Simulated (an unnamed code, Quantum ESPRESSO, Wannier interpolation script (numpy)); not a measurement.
# 1 ML Cr on Ta(110), 1 substrate layers: anomalous Hall and Nernst conductivities from Wannier functions, part 2 of 3

How large a transverse current does the Berry curvature of 1 ML Cr on Ta(110), 1 substrate layers drive, and how does it follow the filling?

unnamed code; PBE, plane waves, spinors with spin–orbit coupling; Wannier interpolation.

So far. Step 2 (Self-consistent run): The run ends ferromagnetic, in the typed pattern.

## 4. Interpolation on dense meshes

Level of this step: Wannier interpolation of PBE plane-wave DFT on spinors with spin-orbit coupling, norm-conserving fully relativistic potentials; rigid bands, intrinsic parts; majority spin along the axis (Wannier interpolation script (numpy)).

Now the model is summed over the zone. Several meshes show the convergence; the finer ones use the symmetry of the state to skip equivalent points.

A script picks the subspace from the projections, lowers the spread by a short descent, and takes spin and orbital operators from the orthonormalised projections. Pairs of states closer than 0.02 eV are damped in the spin and orbital sums (the key broadening serves the optics alone). Meshes are rounded to multiples of the Wannier mesh, and the results are averaged over the point group, which imposes its zeros and equalities. The tops of the windows are set anew from the energies on the Wannier mesh. The key l_leaves_out drops the listed p shells from the orbital operator. The cell holds 16.1 Å along the normal, vacuum included. Logs give S/cm of that cell; tables and results give the sheet's conductance, and components with a current or field along the normal have no meaning. The axis is that of the majority spin, which the programs print as a positive magnetization.

Input file berry.in:

```
seed = w
model = projections
fermi_energy = 1.74164
temperature = 100
threads = 2
electrons = 11
moments = 0.000 -0.000 -0.190  -0.000 0.000 2.937
meshes = 45 45 1  95 95 1  145 145 1
reduce_mesh = true
outer_window = -5.02 39.67
frozen_window = -5.02 4.74
subspace_iterations = 15
spread_steps = 150
start = atomic
l_leaves_out = 2 5  # p shells of the metals
broadening = 0.1
plane = -0.5 -0.5 -0.0  1 0 0  0 1 0
plane_points = 61
node_window = 0.2
node_mesh = 14
tight_binding_limit = true
bands_file = bands.tsv
path = 0 0 0  0.5 -0.5 0  0.62500005 -0.37499995 0  0.37499995 0.37499995 0  0 0 0  0.5 0 0
check_window = 1.5
```

Run with:

```console
$ python berry.py berry.in
```

The program printed:

```text
Wannier interpolation of Berry-phase quantities

 bands 185, functions 36, k-points 25 (5 5 1), neighbours 8
 states in the outer window: 143 to 168; frozen: 18 to 21
 subspace: Omega_I = 33.1852 A^2 after 15 iterations; least singular value of the projections 5.90e-02; spread descent 60 steps; share on the trial orbitals 0.9563
 total spread 46.4845 A^2
   n      centre (A)                     spread (A^2)
   1    0.0000    0.0000    7.7712     1.3802
   2    0.0000    0.0000    7.7781     1.3513
   3    0.0000    0.0000    5.7013     1.5047
   4    0.0000    0.0000    5.6762     1.5143
   5    0.0000    0.0000    6.4385     1.7801
   6    0.0000    0.0000    6.4407     1.7675
[...]
sums are averaged over 4 operations of the point group (2 with time reversal)
 Fermi level of the model for 11 electrons at 100 K: 1.7089 eV (-33 meV from the typed one)

 bands on the path within 1.5 eV of the Fermi level: miss against the run's own, r.m.s. 12.9 meV, largest 66 meV (1338 levels)
 model ready after 9 s

 anomalous Hall conductivity at the Fermi level (S/cm)
   mesh            T = 0: yz          zx          xy    |  T: yz          zx          xy       seconds   points summed
   45   45    1          0.0         0.0       -93.9  |         0.0         0.0      -154.0       2.3      2025
   95   95    1          0.0         0.0      -172.2  |         0.0         0.0      -201.9       2.7      2500
  145  145    1          0.0         0.0      -171.5  |         0.0         0.0      -207.1       6.1      5625
 mesh 45 45 1: spin Hall z:xy x:yz y:zx    -101.7     -14.7       5.0; orbital    1338.1    -310.5     839.6; Nernst   0.000   0.000  -0.776
 mesh 95 95 1: spin Hall z:xy x:yz y:zx     -98.8     -14.3      11.0; orbital    1340.3    -311.1     835.0; Nernst   0.000   0.000  -1.175
 mesh 145 145 1: spin Hall z:xy x:yz y:zx     -99.7     -14.3      11.1; orbital    1348.0    -311.6     837.0; Nernst   0.000   0.000  -1.218
 without the off-diagonal position elements, mesh 95 95 1, at T:         0.0         0.0      -204.7
 largest part removed by the averaging on the shifted mesh 45 45 1 (noise of model and mesh): ahc 1, shc 8, ohc 13

 at the Fermi level, T = 100 K: states below 11.000, density of states 4.016 /eV a cell
 anomalous Nernst conductivity yz zx xy (A/(m K)):     0.000     0.000    -1.218
 plasma energies xx yy zz (eV):    2.028    2.243    0.000
 spin moment of the model (muB):    0.000    0.000    3.225
 orbital moment about the atoms (muB):   0.0000   0.0000  -0.0001
 spin Hall conductivity ((hbar/e) S/cm); rows current, columns field
   x         0.0        0.0        0.0
             0.0        0.0      -14.3
             0.0       36.5        0.0
   y         0.0        0.0        2.1
             0.0        0.0        0.0
            11.1        0.0        0.0
   z         0.0      -99.7        0.0
            74.4        0.0        0.0
             0.0        0.0        0.0
 orbital (atom-centred) Hall conductivity ((hbar/e) S/cm); rows current, columns field
   x         0.0        0.0        0.0
             0.0        0.0     -311.6
             0.0     -846.7        0.0
   y         0.0        0.0      271.2
             0.0        0.0        0.0
           837.0        0.0        0.0
   z         0.0     1348.0        0.0
          -608.0        0.0        0.0
             0.0        0.0        0.0
 Berry curvature dipole D_ab:   0.0000  -0.0060   0.0000   0.0098   0.0000   0.0000   0.0000   0.0000   0.0000

[...]
curvature map on 61 x 61 points: largest |Omega| x y z (A^2)       18.8       21.4      487.9

 touching points of neighbouring bands within 0.2 eV: 2 found (0 s; the search isn't exhaustive)
    k (fractional)              lower band  E-EF (eV)  Chern number
   0.0229  -0.4013   0.0000       10      -0.094 line or unresolved
   0.4013  -0.0229   0.0000       10      -0.094 line or unresolved

 done after 25 s
```

It took 26 s on 2 threads of Arm Neoverse V2, shared host; peak memory 0.55 GiB; 40 s of CPU time.

Counting electrons on the dense mesh moves the Fermi energy by -33 meV from the typed one; the mesh and smearing of the self-consistent run and the miss of the model all enter. All sums of the script use the moved value.

The model follows the run's bands within 1.5 eV of the Fermi energy to 13 meV r.m.s. and 66 meV at worst, inside the 50 and 400 meV that were set as limits.

Wannier model against the run's bands. The electronic bands at the labelled points (eV, zero at the Fermi level of the self-consistent run; # counts the bands kept):

| point | #8 | #9 | #10 | #11 | #12 | #13 | #14 | #15 |
| --- | --- | --- | --- | --- | --- | --- | --- | --- |
| Γ | -0.99 | -0.83 | -0.62 | -0.62 | -0.51 | 0.17 | 0.46 | 0.68 |
| 0.47 of the way | -1.15 | -1.00 | -0.76 | -0.13 | 0.39 | 0.56 | 0.80 | 1.02 |
| Y | -0.82 | -0.30 | -0.03 | 0.34 | 1.17 | 1.77 | 1.96 | 2.46 |
| 0.47 of the way | -0.95 | -0.34 | -0.17 | 0.34 | 1.13 | 1.55 | 1.92 | 2.10 |
| C0 | -1.27 | -0.54 | -0.35 | 0.45 | 0.82 | 0.88 | 1.44 | 1.58 |
| 0.53 of the way | -0.83 | -0.50 | -0.19 | -0.07 | 0.05 | 0.82 | 1.01 | 1.71 |
| Σ0 | -1.27 | -0.54 | -0.35 | 0.45 | 0.82 | 0.88 | 1.44 | 1.58 |
| 0.47 of the way | -1.28 | -1.22 | -0.81 | -0.18 | -0.10 | 0.37 | 0.38 | 0.46 |
| Γ | -0.99 | -0.83 | -0.62 | -0.62 | -0.51 | 0.17 | 0.46 | 0.68 |
| 0.47 of the way | -1.01 | -0.96 | -0.80 | -0.57 | -0.12 | 0.16 | 0.45 | 0.72 |
| S | -0.83 | -0.46 | -0.22 | -0.07 | 0.01 | 0.84 | 1.01 | 1.73 |

The same for DFT:

| point | #8 | #9 | #10 | #11 | #12 | #13 | #14 | #15 |
| --- | --- | --- | --- | --- | --- | --- | --- | --- |
| Γ | -0.99 | -0.83 | -0.62 | -0.62 | -0.50 | 0.17 | 0.46 | 0.68 |
| Y | -0.80 | -0.30 | -0.02 | 0.36 | 1.20 | 1.76 | 2.00 | 2.45 |
| C0 | -1.27 | -0.53 | -0.35 | 0.44 | 0.81 | 0.87 | 1.44 | 1.59 |
| Σ0 | -1.27 | -0.53 | -0.35 | 0.44 | 0.81 | 0.87 | 1.44 | 1.59 |
| Γ | -0.99 | -0.83 | -0.62 | -0.62 | -0.50 | 0.17 | 0.46 | 0.68 |
| S | -0.85 | -0.47 | -0.22 | -0.07 | 0.00 | 0.81 | 0.95 | 1.71 |

On the meshes from coarse to fine the Hall conductance at 100 K reads -0.642, -0.842 and -0.863 e²/h. The last step changes it by about 3 %.

On the meshes from coarse to fine the spin Hall component z:xy at 100 K reads -0.424, -0.412 and -0.416 (hbar/e) e²/h. The last step changes it by under 1 %, so at the Fermi energy the sum has settled for this model.

T = 100 K, mesh [145, 145, 1]. Anomalous Hall conductivity, xy against shift of the Fermi energy, zero at the neutral filling:

shift of the Fermi energy (eV), anomalous Hall conductivity, xy (e²/h) and a bar from the least value:
```
    -1.50       1.99 ############################
    -1.40       0.81 ####################
    -1.30       2.36 ##############################
    -1.20       1.30 #######################
    -1.10      -0.51 ###########
    -1.00       0.22 ################
    -0.90       0.86 ####################
    -0.80      -0.10 ##############
    -0.65       0.24 ################
    -0.55      -0.08 ##############
    -0.45      -0.38 ############
    -0.35      -1.59 ####
    -0.25      -1.77 ##
    -0.15      -1.51 ####
    -0.05      -2.13 
     0.00      -0.86 ########
     0.05      -0.90 ########
     0.15      -0.41 ############
     0.25      -1.19 ######
     0.35       0.56 ##################
     0.45       0.53 ##################
     0.55      -0.23 #############
     0.65      -0.82 #########
     0.80       0.39 #################
     0.90       1.18 ######################
     1.00       0.27 ################
     1.10      -0.69 ##########
     1.20      -0.76 #########
     1.30       0.15 ###############
     1.40       0.41 #################
     1.50       0.54 ##################
```

T = 100 K, mesh [145, 145, 1]. The spin Hall conductivity, z:xy by shift of the Fermi energy, zero at the neutral filling:

| shift of the Fermi energy (eV) | spin Hall conductivity, z:xy ((hbar/e) e²/h) |
| --- | --- |
| -1.50 | 0.165 |
| -1.40 | 0.163 |
| -1.35 | 0.18 |
| -1.25 | -0.032 |
| -1.20 | -0.164 |
| -1.10 | 0.223 |
| -1.00 | -0.341 |
| -0.95 | -0.548 |
| -0.85 | 0.219 |
| -0.75 | -0.491 |
| -0.70 | -1.03 |
| -0.60 | 0.003 |
| -0.55 | 0.055 |
| -0.45 | 0.165 |
| -0.35 | 0.488 |
| -0.30 | 0.713 |
| -0.20 | 0.014 |
| -0.10 | -0.576 |
| -0.05 | -0.581 |
| 0.00 | -0.416 |
| 0.05 | -0.59 |
| 0.10 | -0.759 |
| 0.20 | -1.05 |
| 0.30 | -0.845 |
| 0.35 | -0.817 |
| 0.45 | -1.24 |
| 0.55 | -1.94 |
| 0.60 | -1.45 |
| 0.70 | -1.91 |
| 0.75 | -1.76 |
| 0.85 | -0.904 |
| 0.95 | -0.88 |
| 1.00 | -0.887 |
| 1.10 | -1.97 |
| 1.20 | -1.34 |
| 1.25 | -1.21 |
| 1.35 | -0.877 |
| 1.40 | -0.804 |
| 1.50 | -0.911 |

Sign(Ω) log10(1 + |Ω|/Å²), Ω along z of the filled states over k along [1.0, 0.0, 0.0] and k along [0.0, 1.0, 0.0].

Values, 12 rows by 16 columns, each cell a mean:
```
-0.04 -0.03  0.03  0.33 -0.32  0.18  0.91 -0.23 -0.54  0.39  0.66 -0.20  0.18  0.10  0.13  0.04
 0.06 -0.25 -0.34 -0.04 -0.01  0.17  0.57  0.46  0.48  0.61  0.16  0.12 -0.32 -0.11  0.09  0.13
 0.31 -0.28  0.21  0.54  0.40  0.32  0.20  0.16 -0.07 -0.06  0.01 -0.20 -0.27 -0.38 -0.20  0.20
-0.27 -0.11  0.15  0.44  0.92  0.92  0.40  0.20  0.21  0.06  0.12 -0.09 -0.18 -0.16  0.28 -0.14
 0.65  0.38  0.22  0.28  0.72  0.73  0.13  0.02 -0.06 -0.12  0.12  0.11  0.07  0.33  0.15  0.72
 0.05  0.64  0.17  0.20  0.22  0.06  0.01  0.01  0.00 -0.07 -0.05  0.31  0.07  0.43  0.24 -0.38
-0.34  0.22  0.33 -0.02  0.23 -0.05 -0.07  0.00  0.04  0.03  0.07  0.19  0.17  0.14  0.57 -0.01
 0.72  0.19  0.33 -0.04  0.03  0.11 -0.12 -0.07  0.04  0.13  0.73  0.72  0.27  0.07  0.27  0.65
-0.11  0.31 -0.09 -0.16 -0.10  0.17  0.14  0.26  0.16  0.40  0.92  0.91  0.44  0.07 -0.25 -0.26
 0.23 -0.18 -0.36 -0.28 -0.24  0.04  0.09  0.04  0.14  0.17  0.31  0.39  0.53  0.18 -0.39  0.32
 0.13  0.09 -0.11 -0.34  0.07  0.10  0.60  0.52  0.44  0.45 -0.03 -0.14 -0.17 -0.35 -0.25  0.06
 0.04  0.12  0.10  0.15 -0.24  0.66  0.36 -0.56 -0.34  0.90  0.18 -0.33  0.33  0.03 -0.03 -0.05
```
Columns: k along [1.0, 0.0, 0.0] from -0.5 to 0.5; rows upwards: k along [0.0, 1.0, 0.0] from -0.5 to 0.5.

## 5. A second gauge

The Hall conductivity doesn't hang on the choice of functions if both span the same states, so a second set is a check.

Input file berry.in:

```
seed = w
model = tb_file
fermi_energy = 1.74164
temperature = 100
threads = 2
electrons = 11
moments = 0.000 -0.000 -0.190  -0.000 0.000 2.937
meshes = 45 45 1  95 95 1
all_quantities = false
reduce_mesh = true
bands_file = bands.tsv
path = 0 0 0  0.5 -0.5 0  0.62500005 -0.37499995 0  0.37499995 0.37499995 0  0 0 0  0.5 0 0
check_window = 1.5
```

Run with:

```console
$ python berry.py berry.in
```

The program printed:

```text
Wannier interpolation of Berry-phase quantities

 model read from w_tb: 36 functions, 51 lattice vectors, mesh 5 5 1
 total spread 36.8605 A^2
   n      centre (A)                     spread (A^2)
   1    0.6269    0.0558    7.9022     1.1844
   2   -0.6271    0.0559    7.9024     1.1844
   3    0.3485    0.2107    6.1380     1.5097
   4   -0.3472    0.2133    6.1374     1.5100
   5   -0.8265    0.0234    7.6768     1.1700
   6    0.8264    0.0234    7.6771     1.1699
[...]
sums are averaged over 4 operations of the point group (2 with time reversal)
 Fermi level of the model for 11 electrons at 100 K: 1.7109 eV (-31 meV from the typed one)

 bands on the path within 1.5 eV of the Fermi level: miss against the run's own, r.m.s. 10.1 meV, largest 45 meV (1338 levels)
 model ready after 1 s

 anomalous Hall conductivity at the Fermi level (S/cm)
   mesh            T = 0: yz          zx          xy    |  T: yz          zx          xy       seconds   points summed
   45   45    1          0.0         0.0      -100.2  |         0.0         0.0      -176.6       0.9      2025
   95   95    1          0.0         0.0      -169.8  |         0.0         0.0      -212.6       1.2      2500
 largest part removed by the averaging on the shifted mesh 45 45 1 (noise of model and mesh): ahc 1

 at the Fermi level, T = 100 K: states below 11.002, density of states 3.243 /eV a cell
 anomalous Nernst conductivity yz zx xy (A/(m K)):     0.000     0.000    -0.747

[...]
done after 3 s
```

It took 3.1 s on 2 threads; peak memory 0.13 GiB; 5.4 s of CPU time.

Numbers from this step:

- miss along the path near the Fermi energy, r.m.s.: 0.01007 eV
- total spread: 36.86 Å²

On the same mesh the Hall value goes from -0.842 to -0.886 e²/h, a change of 5.3 %. The Nernst value goes from -1.9 to -1.2 nA/K.

(Part 2 of 3 ends here.)

[Logs and program files are shortened in this print: banners, set-up blocks, solver, clock and traceback lines can be left out without a mark of their own.]

[Logs are printed without paths, hosts, clocks, repeated set-up lines and the standing remarks that a program may print on its own settings, such as how far it seeks lower states.]

[Hosts, paths, dates, database ids (printed as entryN), source tags and the programs' standing remarks are cut or masked in the printed files.]

[Where a cell is said to come from a database of computed structures, the database is the Materials Project.]

[Lattice constants of own cells that a recipe calls measured were typed without a cited source.]

[This study's Quantum ESPRESSO runs used version 7.5.]
